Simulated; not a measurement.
# Convergence of a linear-scaling basis for cubic perovskite-type CsPbBr3, size series (40 atoms), part 2 of 2

Aim: test how closely localised support functions follow the reference on cubic perovskite-type CsPbBr3, size series (40 atoms), and at what cost. A setting counts as converged where the r.m.s. difference of forces stays under 1 % of the r.m.s. force.

Kohn-Sham DFT, PBE, PAW (set soft_2), plane waves.

The cell: 8 Cs, 8 Pb and 24 Br. The Brillouin zone is sampled at Γ only, in a cell whose shortest periodic width is 12 Å. Spin–orbit coupling is left out.

So far. Step 4 (Support functions medium): Forces differ from the reference by 0.42 meV/Å r.m.s., 0.10 % of their size, well within a tolerance of 1 %; the energy by -0.71 meV/atom. It took 76 s and 11 cycles; the reference's time can't be set against it, since the two runs asked for unlike analyses. Step 5 (Support functions high): Forces differ from the reference by 0.16 meV/Å r.m.s., 0.038 % of their size, well within a tolerance of 1 %; the energy by -0.72 meV/atom.

### 7. Support functions medium, radius 4.93 Å

Level of this step: Kohn-Sham DFT, PBE, PAW (set soft_2), localised support functions (medium).

The radius confines each support function; a larger one gives more freedom and more work per atom.

The input, input.yaml:

```yaml
crystal:
  lattice:
    - [11.74, 0.0, 0.0]
    - [0.0, 11.74, 0.0]
    - [0.0, 0.0, 11.74]
  atoms:
    [... the 40 atom lines of step 2 ...]
kpoints:
  mp_grid: { grid: [1, 1, 1] }
hamiltonian:
  xc: pbe
scf:
  occupations: { method: fermi_dirac, width: 0.05 }
  eigensolver: { kind: { support_functions: { accuracy: medium, radius: 4.93 } } }
  max_iter: 150
output:
  forces: true
  eigenvalues: true
```

Command:

```
$ dft run input.yaml --threads 4 --pin off --max-ram 8192MiB --backend cpu --events-out ev --progress --plain --runs-dir out
```

Numbers of over 12 decimals in the logs are rounded to 6 here.

The program printed:

```text
[...]
Crystal: 40 atoms, lattice volume = 1618.096 Å³
Basis set: ecut = 420 eV, 31463 PW (Γ), exchange–correlation on 160×160×160 points (8 copies of the dense FFT grid, shifted against one another)
Bands: 212, of which v1, the nominal top of the filled ones, is band 176 counted from 1 (175 counted from 0)
Symmetry: 1 space group operations
k-points: 1
[...]
SCF iter   1: F=—  HF=-207443.784553 eV  |F-HF|=—  |Δ(HF+E_count)|=         —  Δρ=2.00e-2  dr2=1.59e1  ethr=1.00e-1
[...]
SCF iter  10: F=—  HF=-207459.557131 eV  |F-HF|=—  |Δ(HF+E_count)|=   4.61e-4  Δρ=6.40e-6  dr2=1.22e-6  ethr=2.92e-9  κ⁻¹=4.2e-7(r=7)
SCF iter  11: F=-207459.557460 eV  HF=-207459.557460 eV  |F-HF|=9.19e-8  |Δ(HF+E_count)|=   3.29e-4  Δρ=3.38e-6  dr2=2.68e-7  ethr=3.47e-10
SCF 1 converged in 11 iterations: F = -207459.560889 eV  dr2 = 2.68e-7
[...]
SCF converged after 11 iterations
[...]
Free energy (F): -207459.560889 eV
[...]
Internal energy: -207459.560888 eV  (E = F + TS)
E sigma→0 (E₀):  -207459.560888 eV
Entropy (-TS):   -0.000002 eV (-0.000 meV/atom)
Fermi energy:    4.590542 eV
[...]
Σ components = -207459.560889   (vs F -207459.560889, Δ=0.00e0)
--- Forces (eV/Å), atoms counted from 1 ---
  atom   1  Cs    -0.06765723    -0.09357801     0.03464787
  atom   2  Pb     0.44228442     0.18015618     0.31646174
  atom   3  Br     0.03655435     0.04742548     0.66925930
  atom   4  Br     2.54637156    -0.12075869    -0.24200204
[...]
atom  40  Br    -0.05073376     0.72672989    -0.09567059
  max |Σ_I F_I| component: 5.15e-3 eV/Å
--- Band table (eV) ---
[...]
```

It took 71 s on 4 threads of Arm Neoverse V2, shared host; peak memory 2.6 GiB.

Keys that differ from the reference: support_functions.accuracy = "medium", support_functions.radius = 4.93 and scf.max_iter = 150.

Forces differ from the reference by 0.42 meV/Å r.m.s., 0.10 % of their size, well within a tolerance of 1 %; the energy by -0.71 meV/atom. It took 71 s and 11 cycles; the reference's time can't be set against it, since the two runs asked for unlike analyses.

### 8. Support functions medium, radius 5.28 Å

The radius confines each support function; a larger one gives more freedom and more work per atom.

input.yaml, the sections that differ from step 7:

```yaml
scf:
  occupations: { method: fermi_dirac, width: 0.05 }
  eigensolver: { kind: { support_functions: { accuracy: medium, radius: 5.28 } } }
  max_iter: 150
# crystal, kpoints, hamiltonian, output: as in step 7
```

The program printed:

```text
[...]
Crystal: 40 atoms, lattice volume = 1618.096 Å³
Basis set: ecut = 420 eV, 31463 PW (Γ), exchange–correlation on 160×160×160 points (8 copies of the dense FFT grid, shifted against one another)
Bands: 212, of which v1, the nominal top of the filled ones, is band 176 counted from 1 (175 counted from 0)
Symmetry: 1 space group operations
k-points: 1
[...]
SCF iter   1: F=—  HF=-207443.842259 eV  |F-HF|=—  |Δ(HF+E_count)|=         —  Δρ=1.99e-2  dr2=1.58e1  ethr=1.00e-1
[...]
SCF iter  10: F=—  HF=-207459.559474 eV  |F-HF|=—  |Δ(HF+E_count)|=   2.38e-4  Δρ=8.35e-6  dr2=1.44e-6  ethr=3.51e-9  κ⁻¹=4.5e-7(r=7)
SCF iter  11: F=-207459.559637 eV  HF=-207459.559637 eV  |F-HF|=1.73e-7  |Δ(HF+E_count)|=   1.63e-4  Δρ=4.04e-6  dr2=3.73e-7  ethr=4.09e-10
SCF 1 converged in 11 iterations: F = -207459.560890 eV  dr2 = 3.73e-7
[...]
SCF converged after 11 iterations
[...]
Free energy (F): -207459.560890 eV
[...]
Internal energy: -207459.560888 eV  (E = F + TS)
E sigma→0 (E₀):  -207459.560889 eV
Entropy (-TS):   -0.000002 eV (-0.000 meV/atom)
Fermi energy:    4.590489 eV
[...]
Σ components = -207459.560890   (vs F -207459.560890, Δ=0.00e0)
--- Forces (eV/Å), atoms counted from 1 ---
  atom   1  Cs    -0.06762070    -0.09358205     0.03467433
  atom   2  Pb     0.44214796     0.18003465     0.31653669
  atom   3  Br     0.03658848     0.04743105     0.66918049
  atom   4  Br     2.54620514    -0.12070816    -0.24197441
[...]
atom  40  Br    -0.05072929     0.72668889    -0.09565709
  max |Σ_I F_I| component: 5.92e-3 eV/Å
--- Band table (eV) ---
[...]
```

It took 1.7 min on 4 threads; peak memory 3 GiB.

Keys that differ from the reference: support_functions.accuracy = "medium", support_functions.radius = 5.28 and scf.max_iter = 150.

Forces differ from the reference by 0.42 meV/Å r.m.s., 0.10 % of their size, well within a tolerance of 1 %; the energy by -0.71 meV/atom. It took 1.7 min and 11 cycles; the reference's time can't be set against it, since the two runs asked for unlike analyses.

### 9. The ladder side by side

Differences are against the plane-wave reference (Kohn-Sham DFT, PBE, PAW (set soft_2), plane waves), whose r.m.s. force component is 0.411 eV/Å. Energies are set beside the reference only for runs with its functional, potentials and electron count. Times are for 4 threads of Arm Neoverse V2, shared host. The reference's time includes the DOS, ELF, the stress and grids, which some other runs skip.

```tsv
run	Δ force, r.m.s. (meV/Å)	share of r.m.s. force (%)	Δ energy (meV/atom)	Δ gap (eV)	cycles	time	host memory (GiB)
reference	-	-	-	-	8	15 s	1.4
support functions low	0.438	0.107	-0.714	0	10	71 s	2.8
support functions medium	0.418	0.102	-0.714	2.0e-4	11	76 s	2.8
support functions high	0.158	0.0384	-0.723	2.0e-4	15	5.7 min	6.6
support functions medium, radius 4.93 Å	0.416	0.101	-0.714	1.0e-4	11	71 s	2.6
support functions medium, radius 5.28 Å	0.423	0.103	-0.714	2.0e-4	11	1.7 min	3.0
```

### 10. What the reference run shows

The comparisons rest on this run, so its electronic structure is set out here.

Length of the force by element:

```tsv
element	coordination	atoms	mean length of the force (eV/Å)	spread	least	most
Br	all	24	0.484	0.509	0.0897	2.56
Cs	all	8	0.0989	0.043	0.031	0.157
Pb	all	8	0.787	0.647	0.180	2.29
```

Löwdin charges by element (they lack the spilled electrons, 0.027 e an atom on average):

```tsv
element	coordination	atoms	mean charge (e)	spread	least	most
Br	all	24	-0.417	0.0385	-0.514	-0.307
Cs	all	8	0.772	0.004	0.763	0.777
Pb	all	8	0.614	0.0285	0.581	0.656
```

States in the cell by windows of 1 eV, zero at the Fermi level; the larger projections on atomic orbitals stand beside the total:

```tsv
from (eV)	to (eV)	total	Br p	Cs p	Pb p	Pb s	Br s	Pb d
-18	-17	75.8	0.2	0.0	0.0	0.0	1.0	74.5
-17	-16	0.1	0.0	0.0	0.0	0.0	0.1	0.0
-16	-15	30.0	0.1	0.0	2.1	0.8	25.7	0.7
-15	-14	18.0	0.0	0.0	0.6	0.1	16.6	0.5
-14	-10	0.0	0.0	0.0	0.0	0.0	0.0	0.0
-10	-9	39.1	2.3	30.9	0.1	5.5	0.4	0.0
-9	-8	22.9	1.1	16.7	0.0	4.6	0.5	0.0
-8	-7	1.9	0.1	0.0	0.0	1.6	0.2	0.0
-7	-6	0.0	0.0	0.0	0.0	0.0	0.0	0.0
-6	-5	11.8	8.2	0.0	3.3	0.1	0.0	0.0
-5	-4	14.6	10.7	0.0	3.6	0.1	0.0	0.0
-4	-3	54.5	51.3	0.3	1.2	0.0	0.3	0.1
-3	-2	54.3	52.7	0.1	0.2	0.8	0.0	0.1
-2	-1	6.8	5.1	0.0	0.1	1.6	0.0	0.0
-1	0	2.0	1.4	0.0	0.0	0.6	0.0	0.0
0	1	6.0	0.1	0.0	5.0	0.0	0.7	0.0
1	2	17.9	1.6	0.0	13.6	0.0	1.6	0.0
2	3	2.1	0.0	0.0	0.1	0.1	0.3	0.0
3	4	17.1	1.3	0.0	1.9	0.0	0.2	0.0
```

Between -23 and -18 eV lie 20 more states.

The levels nearest the highest filled one (over half full), pooled over k-points and spins:

```tsv
level less the highest filled one (eV)	occupation
-1.36	2
-1.30	2
-0.833	2
-0.658	2
-0.560	2
0	2
1.48	0
1.50	0
1.57	0
1.98	0
1.99	0
2.05	0
```

Valence density in the ac plane at fractional y = 0.248, with atoms of Pb and Br within 0.2 Å of it. It is the smooth field of the valence electrons, not physical close to the nuclei.

Ten steps, logarithmic in the rise over the least value, from '0' (0.0 e/Å³) to '9' (8.0 e/Å³), each cell a mean:
```
000024554553100000001245555421000
000012455542100000000134554310000
110011233321001111100112332210011
332112344321112344321123444311123
554324688642234555532236787532345
455435899853245535542247999643455
555335788742235555532236888533455
543223455421123454321123554321245
221111233221011222110012222110112
000001344432100000000123443210000
000012455554210000001245555421000
000013553454210000001345445531000
000013455554210000001245555421000
000001344432100000000134554310000
100000122221000111000012333210011
321101233321112333211113455421233
553212467753234555431125788643455
454323689974345545542236899854554
554223689974335545542125788644554
543212466643224555421112454322355
321001233321111232210011222111123
000001334321000000000123443210000
000013455542100000001245555421000
000024554553100000001355445521000
```
Columns run along a (11.7 Å), rows up along c (11.7 Å). Atoms in or near the plane, at fractional coordinates: Pb at (0.26, 0.24), Br at (0.25, 0.00), Br at (0.99, 0.24), Pb at (0.23, 0.76), Br at (0.26, 0.51), Br at (0.00, 0.75), Pb at (0.77, 0.26), Br at (0.75, 0.00), Br at (0.50, 0.25), Pb at (0.76, 0.76), Br at (0.75, 0.50), Br at (0.49, 0.76).

Electrostatic potential energy in the ac plane at fractional y = 0.248, with atoms of Pb and Br within 0.2 Å of it. With pseudopotentials it is smooth inside the atoms' cores, unlike the true potential.

Ten even steps from '0' (-68 eV) to '9' (9 eV), each cell a mean:
```
999998510169999999999983003899999
999999865789999999999998668999999
999999999999999999999999999999999
999999877899999989999998777899999
358997444479997423799985444689974
015885455468995000489974454489840
026986444479996201699985444589851
679998766789999878999998667899987
999999999999999999999999999999999
999999988899999999999999889999999
999999841258999999999996335899999
999999610027999999999972001799999
999999841158999999999983003899999
999999988899999999999998778999999
999999999999999999999999999999999
999999988889999999999998766799999
479998754468998544799986444478864
027998445447996100389985455368610
038998545447996100489986444478620
579999754568999756899998767899875
999999988899999999999999999999999
999999998999999999999999889999999
999999743589999999999985336999999
999998400059999999999971002799999
```
Columns run along a (11.7 Å; values clipped at the 3rd and 97th percentile), rows up along c (11.7 Å). Atoms in or near the plane, at fractional coordinates: Pb at (0.26, 0.24), Br at (0.25, 0.00), Br at (0.99, 0.24), Pb at (0.23, 0.76), Br at (0.26, 0.51), Br at (0.00, 0.75), Pb at (0.77, 0.26), Br at (0.75, 0.00), Br at (0.50, 0.25), Pb at (0.76, 0.76), Br at (0.75, 0.50), Br at (0.49, 0.76).

Mean Löwdin charges: Br -0.42, Cs +0.77, Pb +0.61 e (they miss 0.31 % of the electrons, so they add up to more than the cell's charge). The largest share in the top eV of filled states is Br p (73 % of the projected weight), and in the lowest eV of empty states Pb p (82 % of the projected weight).

### 11. Distances and neighbours

Bonds and neighbours are counted at the geometry of the runs.

Density 4.76 g/cm³, 40.45 Å³ an atom.

Pair distribution functions g(r), in bins of 0.2 Å:

```tsv
r (Å)	total	Br-Br	Br-Cs	Br-Pb	Cs-Cs	Cs-Pb	Pb-Pb
2.50	0.13	0.00	0.00	0.53	0.00	0.00	0.00
2.70	0.43	0.00	0.00	1.77	0.00	0.00	0.00
2.90	2.77	0.00	0.00	11.54	0.00	0.00	0.00
3.10	1.11	0.00	0.00	4.62	0.00	0.00	0.00
3.30	0.07	0.00	0.00	0.31	0.00	0.00	0.00
3.50	0.00	0.00	0.00	0.00	0.00	0.00	0.00
3.70	0.00	0.00	0.00	0.00	0.00	0.00	0.00
3.90	1.07	1.28	2.57	0.00	0.00	0.00	0.00
4.10	4.92	6.90	10.13	0.00	0.00	0.00	0.00
4.30	2.78	4.17	5.33	0.00	0.00	0.00	0.00
4.50	0.20	0.11	0.69	0.00	0.00	0.00	0.00
4.70	0.07	0.00	0.00	0.00	0.00	0.92	0.00
4.90	0.33	0.00	0.00	0.00	0.00	4.13	0.00
5.10	1.21	0.00	0.00	0.00	0.00	15.15	0.00
5.30	0.35	0.00	0.00	0.00	0.00	4.38	0.00
5.50	0.05	0.00	0.00	0.00	0.00	0.34	0.66
5.70	0.66	1.36	0.00	0.00	3.06	0.00	1.24
5.90	1.77	2.70	0.00	0.00	9.33	0.00	10.50
6.10	0.35	0.61	0.00	0.09	1.66	0.00	1.10
6.30	0.50	0.00	0.00	2.00	0.00	0.00	0.52
6.50	1.59	0.00	0.00	6.64	0.00	0.00	0.00
6.70	1.39	0.00	0.00	5.79	0.00	0.00	0.00
6.90	0.52	0.65	0.76	0.43	0.00	0.00	0.00
7.10	2.86	3.93	6.02	0.00	0.00	0.00	0.00
7.30	2.50	3.41	5.31	0.00	0.00	0.00	0.00
7.50	0.20	0.32	0.36	0.00	0.00	0.00	0.00
7.70	0.00	0.00	0.00	0.00	0.00	0.00	0.00
7.90	0.03	0.00	0.00	0.00	0.32	0.00	0.32
```

Bonds by pair of elements; cutoffs follow the first minimum of g(r), held within bounds set by covalent radii, and pairs that aren't listed don't count as bonded:

```tsv
pair A-B	cutoff (Å)	bonds	mean length (Å)	spread (Å)	shortest (Å)	B about A	A about B
Br-Cs	4.83	96	4.15	0.124	3.91	4	12
Br-Pb	3.54	48	2.94	0.129	2.52	2	6
```

How many atoms have how many bonded neighbours:

```tsv
element	mean	6	12
Br	6	24	0
Cs	12	0	8
Pb	6	8	0
```

For some of the pairs, g(r) has its first main peak near 4.16 Å (Br-Br), 4.13 Å (Br-Cs), 2.93 Å (Br-Pb) and 5.09 Å (Cs-Pb). By these cutoffs all Br atoms have 6, all Cs atoms have 12 and all Pb atoms have 6 bonded neighbours.

Local excerpt of 13 atoms (numbers count through the whole input) about Br4, which bears the longest force; x, y, z are measured from there.

```tsv
atom	x	y	z	distance (Å)	bonds	Löwdin charge (e)	Fx	Fy	Fz (eV/Å)
Br4	0.00	0.00	0.00	0.00	6	-0.31	2.55	-0.12	-0.24
Pb22	-2.50	0.10	0.22	2.51	6	0.58	-2.28	0.07	-0.10
Pb2	3.14	0.03	0.00	3.14	6	0.66	0.44	0.18	0.32
Br23	-2.82	-0.08	-2.86	4.01	6	-0.43	-0.08	-0.15	0.16
Br25	-2.80	-2.91	0.18	4.04	6	-0.44	-0.08	0.19	-0.01
Cs16	0.08	2.82	2.89	4.04	12	0.78	0.06	0.14	0.03
Br28	-2.78	-0.12	3.03	4.12	6	-0.41	-0.06	-0.14	0.18
Cs1	0.15	-2.90	-2.96	4.15	12	0.77	-0.07	-0.09	0.03
Cs6	0.17	-2.99	2.88	4.16	12	0.77	-0.04	-0.08	0.00
Br15	2.88	3.01	0.08	4.17	6	-0.44	-0.18	-0.75	0.06
Br3	3.03	0.11	-2.90	4.19	6	-0.38	0.04	0.05	0.67
Br35	-2.98	3.00	0.01	4.22	6	-0.41	-0.18	-0.12	-0.02
Cs11	0.28	2.96	-3.01	4.23	12	0.77	-0.03	0.13	0.04
```

The column of bonds counts only the pairs Br-Cs within 4.83 Å, Br-Pb within 3.54 Å; other neighbours, such as metal atoms beside each other in a compound, aren't counted, and periodic images can show an atom twice.

### 12. Results

- free energy per atom: -5186.4883 eV/atom
- density: 4.76 g/cm³
- pressure: 3.102 GPa
- r.m.s. force component: 0.4106 eV/Å
- gap (highest filled to lowest empty level): 1.478 eV
- wall time of the 6 DFT runs: 11 min

Against plane waves at 420 eV, the forces differ by 0.42 meV/Å (0.10 %) with support functions medium, and by 0.16 meV/Å in the closest run (support functions high). At 40 atoms the fastest of the runs at a preset level, support functions low, takes roughly 4.9 times the time of plane waves (whose run also made extra analyses, so the like-for-like ratio is larger), in 10 SCF cycles against 8. Differences between support functions and plane waves include what basis error the plane-wave run still has.

The highest filled and lowest empty levels differ by 1.48 eV at Γ alone; the mesh holds the band edges only if they fold onto it, so the gap at this level can be narrower or closed. With the cutoffs above, all Br atoms have 6, all Cs atoms have 12 and all Pb atoms have 6 bonded neighbours.

What to keep in mind: The geometry was built by rule, was displaced at random and isn't relaxed at this level: its force components are 0.41 eV/Å r.m.s. The pressure of 3.1 GPa belongs to a cell and atoms that aren't relaxed at this level.

[Logs are printed without paths, hosts, clocks, repeated set-up lines and the standing remarks that a program may print on its own settings, such as how far it seeks lower states.]

[Hosts, paths, dates, database ids (printed as entryN), source tags and the programs' standing remarks are cut or masked in the printed files.]
